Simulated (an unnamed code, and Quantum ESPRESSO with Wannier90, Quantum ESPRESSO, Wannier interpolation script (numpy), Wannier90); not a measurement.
## free-standing triangular Nb monolayer, spacing 2.74 A in the unnamed code and in Quantum ESPRESSO with Wannier90

The same cell of free-standing triangular Nb monolayer, spacing 2.74 A goes through two programs. Which numbers are robust?

Calculated with the unnamed code, and Quantum ESPRESSO with Wannier90; PBE, plane waves, spinors with spin–orbit coupling; Wannier interpolation.

### Step 1. Set-up

The cell holds 1 atom: 1 Nb. Its edges and angles: a = 2.740 Å, b = 2.740 Å, c = 14.000 Å, α = 90.0°, β = 90.0°, γ = 120.0°. model lattice. Vacuum lies along c.

As a file:

```cif
data_structure
_symmetry_space_group_name_H-M 'P 1'
_symmetry_Int_Tables_number 1
_cell_length_a 2.7400
_cell_length_b 2.7400
_cell_length_c 14.0000
_cell_angle_alpha 90.000
_cell_angle_beta 90.000
_cell_angle_gamma 120.000
_cell_volume 91.02
loop_
_atom_site_label
_atom_site_type_symbol
_atom_site_fract_x
_atom_site_fract_y
_atom_site_fract_z
_atom_site_occupancy
Nb1 Nb 0.00000 0.00000 0.50000 1
```

 

### Step 2. SCF on spinors, the unnamed code

Anomalous and spin Hall currents need spin–orbit coupling here, so the states are spinors from the start. The run fixes the density and the energy scale for the windows of the Wannier step. With the coupling on, the direction of the moments lowers the symmetry and decides which components may be finite. A path through the zone is solved too, as a test for the model.

Starting order: parallel moments, majority spin along (0.00, 0.00, 1.00).

input.yaml reads:

```yaml
crystal:
  lattice:
    - [2.74, 0.0, 0.0]
    - [-1.37, 2.37291, 0.0]
    - [0.0, 0.0, 14.0]
  atoms:
    - { symbol: Nb, position: [0.0, 0.0, 0.5], spin: 1.0, spin_axis: [0.0, 0.0, 1.0] }
kpoints:
  mp_grid: { grid: [9, 9, 1] }
  band_path:
    path:
      - [0.0, 0.0, 0.0]
      - [0.4999999689, 4.15e-08, 0.0]
      - [0.3333333126, 0.3333333955, 0.0]
      - [0.0, 0.0, 0.0]
    npoints: 15
scf:
  occupations: { method: fermi_dirac, width: 0.05 }
  n_extra_bands: 15
  max_iter: 120
hamiltonian:
  xc: pbe
  pseudopotentials: { kind: nc_fr }
magnetization:
  noncollinear: true
  spin_orbit: true
basis:
  ecutwfc: 890.0
output:
  write_bands: true
  eigenvalues: true
checkpoint:
  write: ck
```

Command:

```console
$ dft run input.yaml --threads 2 --pin off --max-ram 6144MiB --backend cpu --events-out ev --progress --plain --runs-dir out
```

Numbers of over 12 decimals in the logs are rounded to 6 here.

The log of the run:

```text
Warning: basis.ecutwfc = 890 eV is below the records' recommended 1115.666836 eV, and the density's cutoff is lower with it unless basis.ecutrho_ratio is high enough to keep the records' density cutoff: compare with a run at a higher cutoff
scf.n_extra_bands = 15 over 13 filled bands (N_el = 13.0): the run solves 28 bands
Engine: dft, aarch64-unknown-linux-gnu
Pseudopotentials: kind: nc_fr
[...]
k-point 0: bands = [... 9 lower, -4.4799, -1.2948, -1.2948, 0.4072, 0.4072, 0.4735, 0.4735, 0.5618, ... 11 higher]
  k-point 1: bands = [... 9 lower, -3.9124, -1.0425, -1.0425, 0.0228, 0.0228, 0.2032, 0.2032, 0.9795, ... 11 higher]
  k-point 2: bands = [... 9 lower, -2.8746, -0.6463, -0.6463, -0.5869, -0.5869, -0.0200, -0.0200, 2.3574, ... 11 higher]
  k-point 11: bands = [... 9 lower, -0.6613, -0.6086, -0.6086, -0.1584, -0.1584, -0.0752, -0.0752, 2.0697, ... 11 higher]
[key lines of the parts left out:]
SCF converged after 16 iterations
Magnetization: |M| = 0.0000 μB,  M = (-0.0000, +0.0000, +0.0000) μB
Free energy (F): -1692.780951 eV
Fermi energy:    -0.082274 eV
```

The job ended after 36 s (2 threads of Arm Neoverse V2, shared host; peak memory 0.65 GiB).

Numbers from this step:

* Fermi energy: -0.08227 eV
* magnetization: 0 μB

The moments are lost.

The cutoff lies under the one recommended for these potentials, to save time; total energies need not be converged at it.

### Step 3. The Wannier set

Hall sums need up to millions of k-points, far too many to solve directly. Wannier functions carry the Hamiltonian from a coarse mesh to any point. States in the frozen window are kept exactly on the mesh, and the wide outer window gives the s and p orbitals states to project on.

Trial orbitals: Nb 5s, Nb 5p and Nb 4d (18 spinor functions). The windows are counted from the Fermi energy of the run before: outer to 38.0 eV above it, frozen to 3.0 eV.

input.yaml, the sections that differ from step 2:

```yaml
kpoints:
  mp_grid: { grid: [9, 9, 1] }
checkpoint:
  read: ck
  post_process_only: true
output:
  wannier:
    kmesh: [6, 6, 1]
    projections:
      - { species: Nb, l: s, shell: 5 }
      - { species: Nb, l: p, shell: 5 }
      - { species: Nb, l: d, shell: 4 }
    seedname: w
    disentanglement: { window: [-4.63, 37.92], frozen_window: [-4.63, 2.92] }
# crystal, scf, hamiltonian, magnetization, basis: as in step 2
```

The log of the run:

```text
[...]
Nb: the file doesn't list 5p, so it is added from the neutral free atom
[...]
Crystal: 1 atoms, lattice volume = 91.025 Å³
Basis set: ecut = 890 eV, 5529 PW (Γ)
Bands: 28, of which v1, the nominal top of the filled ones, is band 13 counted from 1 (12 counted from 0)
Symmetry: 12 space group operations + 12 with time reversal
[...]
k-points: 12 of 81 (time reversal used)
[...]
--- Band table (eV; the first three rows and the last of 12) ---
  k-point 0: bands = [... 9 lower, -4.4799, -1.2948, -1.2948, 0.4072, 0.4072, 0.4735, 0.4735, 0.5618, ... 11 higher]
  k-point 1: bands = [... 9 lower, -3.9124, -1.0425, -1.0425, 0.0228, 0.0228, 0.2032, 0.2032, 0.9795, ... 11 higher]
  k-point 2: bands = [... 9 lower, -2.8746, -0.6463, -0.6463, -0.5869, -0.5869, -0.0200, -0.0200, 2.3574, ... 11 higher]
  k-point 11: bands = [... 9 lower, -0.6613, -0.6086, -0.6086, -0.1584, -0.1584, -0.0752, -0.0752, 2.0697, ... 11 higher]
[key lines of the parts left out:]
Magnetization: |M| = 0.0000 μB,  M = (+0.0000, +0.0000, +0.0000) μB
Free energy (F): -1692.780951 eV
Fermi energy:    -0.082274 eV
```

Run time: 2.6 min. Hardware: 2 threads; peak memory 1.1 GiB; 5.2 min of CPU time.

The run warns that some states missed the solver's threshold; the test on the path below shows whether that reached the model.

The run wrote the overlaps, projections and energies for the next step.

### Step 4. Sums over the zone

The spin Berry curvature peaks sharply where spin–orbit coupling splits states near the Fermi energy, so the sum is repeated on finer meshes, and a temperature smooths the occupation step.

A script picks the subspace from the projections, lowers the spread by a short descent, and takes spin and orbital operators from the orthonormalised projections. Pairs of states closer than 0.02 eV are damped in the spin and orbital sums (the key broadening serves the optics alone). Meshes are rounded to multiples of the Wannier mesh, and the results are averaged over the point group, which imposes its zeros and equalities. The tops of the windows are set anew from the energies on the Wannier mesh. The cell holds 14.0 Å along the normal, vacuum included. Logs give S/cm of that cell; tables and results give the sheet's conductance, and components with a current or field along the normal have no meaning. The axis is that of the majority spin, which the programs print as a positive magnetization.

berry.in reads:

```
seed = w
model = projections
fermi_energy = -0.08227
temperature = 100
threads = 2
electrons = 5
meshes = 66 66 1  150 150 1  222 222 1
reduce_mesh = true
outer_window = -4.63 37.90
frozen_window = -4.63 2.92
subspace_iterations = 15
spread_steps = 150
start = atomic
broadening = 0.2
bands_file = bands.tsv
path = 0 0 0  0.49999997 4.15e-08 0  0.33333331 0.3333334 0  0 0 0
check_window = 1.5
```

Command:

```console
$ python berry.py berry.in
```

The log of the run:

```text
Wannier interpolation of Berry-phase quantities

 bands 128, functions 18, k-points 36 (6 6 1), neighbours 8
 states in the outer window: 94 to 118; frozen: 8 to 10
 subspace: Omega_I = 19.3378 A^2 after 15 iterations; least singular value of the projections 2.24e-02; spread descent 150 steps; share on the trial orbitals 0.9280
 total spread 23.9280 A^2
   n      centre (A)                     spread (A^2)
   1    0.2960    0.4465    7.7363     1.4290
   2   -0.4463    0.2957    7.7350     1.4326
   3    0.3003    0.4431    6.2627     1.4282
   4   -0.3673    0.3875    6.2637     1.4318
   5   -0.5351    0.0392    7.7269     1.4308
   6    0.4834    0.2301    7.7360     1.4306
[...]
sums are averaged over 48 operations of the point group (24 with time reversal)
 Fermi level of the model for 5 electrons at 100 K: -0.0311 eV (+51 meV from the typed one)

 bands on the path within 1.5 eV of the Fermi level: miss against the run's own, r.m.s. 10.5 meV, largest 33 meV (480 levels)
 model ready after 5 s

 anomalous Hall conductivity at the Fermi level (S/cm)
   mesh            T = 0: yz          zx          xy    |  T: yz          zx          xy       seconds   points summed
   66   66    1          0.0         0.0         0.0  |         0.0         0.0         0.0       1.2      4356
  150  150    1          0.0         0.0         0.0  |         0.0         0.0         0.0       0.7      2340
  222  222    1          0.0         0.0         0.0  |         0.0         0.0         0.0       1.4      4788
 mesh 66 66 1: spin Hall z:xy x:yz y:zx    -192.7      -1.0      -1.0; orbital    1049.4    -358.1     563.2; Nernst   0.000   0.000   0.000
 mesh 150 150 1: spin Hall z:xy x:yz y:zx    -171.8      -1.0      -1.2; orbital    1048.2    -361.7     552.7; Nernst   0.000   0.000   0.000
 mesh 222 222 1: spin Hall z:xy x:yz y:zx    -163.8      -1.0      -1.2; orbital    1048.2    -361.1     554.5; Nernst   0.000   0.000   0.000
 largest part removed by the averaging on the shifted mesh 66 66 1 (noise of model and mesh): ahc 0, shc 1, ohc 17

 at the Fermi level, T = 100 K: states below 5.002, density of states 1.567 /eV a cell
[...]
plasma energies xx yy zz (eV):    5.343    5.343    0.000
[...]
spin Hall conductivity ((hbar/e) S/cm); rows current, columns field
   x         0.0        0.0        0.0
             0.0        0.0       -1.0
             0.0        1.2        0.0
   y         0.0        0.0        1.0
             0.0        0.0        0.0
            -1.2        0.0        0.0
   z         0.0     -163.8        0.0
           163.8        0.0        0.0
             0.0        0.0        0.0
 orbital (atom-centred) Hall conductivity ((hbar/e) S/cm); rows current, columns field
   x         0.0        0.0        0.0
             0.0        0.0     -361.1
             0.0     -554.5        0.0
   y         0.0        0.0      361.1
             0.0        0.0        0.0
           554.5        0.0        0.0
   z         0.0     1048.2        0.0
         -1048.2        0.0        0.0
             0.0        0.0        0.0
[...]
done after 9 s
```

Wall time 9.2 s (2 threads); peak memory 0.39 GiB; 13 s of CPU time.

Counting electrons on the dense mesh moves the Fermi energy by +51 meV from the typed one; the mesh and smearing of the self-consistent run and the miss of the model all enter. All sums of the script use the moved value.

The model follows the run's bands within 1.5 eV of the Fermi energy to 11 meV r.m.s. and 33 meV at worst, inside the 50 and 400 meV that were set as limits.

On the meshes from coarse to fine the spin Hall component z:xy at 100 K reads -0.696, -0.621 and -0.592 (hbar/e) e²/h. The last step changes it by about 5 %.

T = 100 K, mesh [222, 222, 1]. The spin Hall conductivity, z:xy by shift of the Fermi energy, zero at the neutral filling:

```
shift of the Fermi energy (eV)  spin Hall conductivity, z:xy ((hbar/e) e²/h)
                         -1.50                                          0.19
                         -1.40                                          0.69
                         -1.35                                          2.22
                         -1.25                                          0.65
                         -1.20                                         0.345
                         -1.10                                         0.149
                         -1.00                                         0.081
                         -0.95                                         0.056
                         -0.85                                             0
                         -0.75                                        -0.092
                         -0.70                                        -0.203
                         -0.60                                         -1.28
                         -0.55                                        -0.963
                         -0.45                                        -0.197
                         -0.35                                         0.069
                         -0.30                                        -0.214
                         -0.20                                        -0.433
                         -0.10                                         -1.08
                         -0.05                                         -1.02
                          0.00                                        -0.592
                          0.05                                        -0.415
                          0.10                                        -0.348
                          0.20                                        -0.326
                          0.30                                        -0.407
                          0.35                                        -0.516
                          0.45                                         -1.05
                          0.55                                         -1.02
                          0.60                                        -0.898
                          0.70                                        -0.407
                          0.75                                        -0.311
                          0.85                                        -0.197
                          0.95                                        -0.124
                          1.00                                        -0.094
                          1.10                                         -0.03
                          1.20                                         0.046
                          1.25                                         0.112
                          1.35                                         0.429
                          1.40                                         0.612
                          1.50                                          1.12
```

### Step 5. SCF on spinors, Quantum ESPRESSO

The second program starts from the same cell and the same pattern of moments (typed as fractions of the valence charge, somewhat larger).

Starting order: parallel moments, majority spin along (0.00, 0.00, 1.00).

scf.in reads:

```
&control
  calculation = 'scf', prefix = 'w', outdir = './tmp', pseudo_dir = './pseudo'
/
&system
  ibrav = 0, nat = 1, ntyp = 1
  ecutwfc = 70
  occupations = 'smearing', smearing = 'fd', degauss = 0.003675
  nbnd = 29
  noncolin = .true., lspinorb = .true.
  starting_magnetization(1) = 0.115, angle1(1) = 0.0000, angle2(1) = 0.0000
/
&electrons
  conv_thr = 1e-09, mixing_beta = 0.4, mixing_mode = 'plain', electron_maxstep = 100
/
CELL_PARAMETERS angstrom
 2.74000000 0.00000000 0.00000000
 -1.37000000 2.37291000 0.00000000
 0.00000000 0.00000000 14.00000000
ATOMIC_SPECIES
 Nb 1.0 Nb.upf
ATOMIC_POSITIONS crystal
 Nb 0.00000000 0.00000000 0.50000000
K_POINTS automatic
 9 9 1 0 0 0
```

Command:

```console
$ OMP_NUM_THREADS=1 mpirun -n 2 pw.x -nk 2 -in scf.in > scf.out
```

The log of the run:

```text
[excerpt: banner, timings and solver notes left out]
Program PWSCF v.7.5 starts
     bravais-lattice index     =            0
     lattice parameter (alat)  =       5.1778  a.u.
     unit-cell volume          =     614.2660 (a.u.)^3
     number of atoms/cell      =            1
     number of atomic types    =            1
     number of electrons       =        13.00
     number of Kohn-Sham states=           29
[...]
Called by *egterg:
     Called by h_psi:
     General routines
     Parallel routines
=------------------------------------------------------------------------------=
   JOB DONE.
=------------------------------------------------------------------------------=
=------------------------------------------------------------------------------=
   JOB DONE.
=------------------------------------------------------------------------------=
[key lines of the parts left out:]
total magnetization       =    -0.00    -0.00     0.00 Bohr mag/cell
!    total energy              =    -124.41855867 Ry
the Fermi energy is    -0.0820 ev
convergence has been achieved in  12 iterations
```

Numbers from this step:

* Fermi energy: -0.082 eV
* magnetization: 0, 0, 0 μB
* absolute magnetization: 0 μB

The moments are lost.

### Step 6. States on the Wannier mesh

This interface needs every point of a uniform mesh, without symmetry, and many empty states for the outer window.

nscf.in reads:

```
&control
  calculation = 'nscf', prefix = 'w', outdir = './tmp', pseudo_dir = './pseudo', verbosity = 'low'
/
&system
  ibrav = 0, nat = 1, ntyp = 1
  ecutwfc = 70
  occupations = 'smearing', smearing = 'fd', degauss = 0.003675
  nbnd = 89
  noncolin = .true., lspinorb = .true.
  starting_magnetization(1) = 0.115, angle1(1) = 0.0000, angle2(1) = 0.0000
  nosym = .true., noinv = .true.
/
&electrons
  conv_thr = 1e-09, mixing_beta = 0.4, mixing_mode = 'plain', electron_maxstep = 100, diago_full_acc = .true.
/
CELL_PARAMETERS angstrom
 2.74000000 0.00000000 0.00000000
 -1.37000000 2.37291000 0.00000000
 0.00000000 0.00000000 14.00000000
ATOMIC_SPECIES
 Nb 1.0 Nb.upf
ATOMIC_POSITIONS crystal
 Nb 0.00000000 0.00000000 0.50000000
K_POINTS crystal
36
 0.0000000000 0.0000000000 0.0000000000 0.02777778
 0.0000000000 0.1666666667 0.0000000000 0.02777778
 0.0000000000 0.3333333333 0.0000000000 0.02777778
 ... (the rest of the uniform mesh)
```

Command:

```console
$ OMP_NUM_THREADS=1 mpirun -n 2 pw.x -nk 2 -in nscf.in > nscf.out
```

The log of the run:

```text
[excerpt: banner, timings and solver notes left out]
[banner, memory and clock lines left out]
     bravais-lattice index     =            0
     lattice parameter (alat)  =       5.1778  a.u.
     unit-cell volume          =     614.2660 (a.u.)^3
     number of atoms/cell      =            1
     number of atomic types    =            1
     number of electrons       =        13.00
     number of Kohn-Sham states=           89
     kinetic-energy cutoff     =      70.0000  Ry
     charge density cutoff     =     280.0000  Ry
[...]
21.7880  21.7881  22.6741  22.6775  22.7604  22.7638  23.1637  23.1637
    25.1124  25.1125  25.4949  25.4952  26.0086  26.0115  26.1408  26.1410
    27.4871  27.4871  28.1503  28.1536  29.3467  29.3490  29.6011  29.6011
    30.1913  30.1915  31.0174  31.0175  31.4242  31.4249  31.5726  31.5729
    31.8970
     the Fermi energy is    -0.1119 ev
     (compare with:    -0.0820 eV, computed in scf)
     XML data file, pseudopotentials, collected wavefunctions
```

### Step 7. Overlaps, projections and spin matrices

Overlaps between neighbouring points give spreads and the position operator; the spin matrices serve the spin current.

pw2wan.in reads:

```
&inputpp
  outdir = './tmp', prefix = 'w', seedname = 'w'
  write_mmn = .true., write_amn = .true., write_spn = .true., spn_formatted = .true.
/
```

Command:

```console
$ OMP_NUM_THREADS=1 mpirun -n 2 pw2wannier90.x -in pw2wan.in > pw2wannier90.out
```

The log of the run:

```text
[excerpt: banner, timings and solver notes left out]
[banner, memory and clock lines left out]
     Reading nscf_save data
     ./tmp/w.save/
     IMPORTANT: XC functional enforced from input :
     Exchange-correlation= PBE
                           (   1   4   3   4   0   0   0)
     Any further DFT definition will be discarded
     Please, verify this is what you really want
     Reading collected, re-writing distributed wavefunctions
      Spin CASE ( non-collinear )
  Wannier mode is: standalone
  -----------------
  *** Reading nnkp
  -----------------
[...]
0.000000    0.000000    2.554745  1  1  1    1.000000
[... cut ...]
  *** Compute  A projections
  Number of local k points =       36
  AMN calculated
  ---------------
  *** Compute  M
  ---------------
  Number of local k points =       36
  MMN calculated
  ------------------
  *** Compute  Spin
  ------------------
  Number of local k points =       36
  SPIN calculated
  *** Orbital terms are not computed
  *** SHC terms are not computed
  ----------------
  *** Write bands
  ----------------
  *** Plot info is not printed
  *** Parity info is not printed
  ------------
  *** Stop pp
  ------------
     Internal routines:
     Internal routines:
```

(Part 1 of 2 ends here.)

[Logs and program files are shortened in this print: banners, set-up blocks, solver, clock and traceback lines can be left out without a mark of their own.]

[Logs are printed without paths, hosts, clocks, repeated set-up lines and the standing remarks that a program may print on its own settings, such as how far it seeks lower states.]

[Hosts, paths, dates, database ids (printed as entryN), source tags and the programs' standing remarks are cut or masked in the printed files.]

[Where a cell is said to come from a database of computed structures, the database is the Materials Project.]

[Lattice constants of own cells that a recipe calls measured were typed without a cited source.]
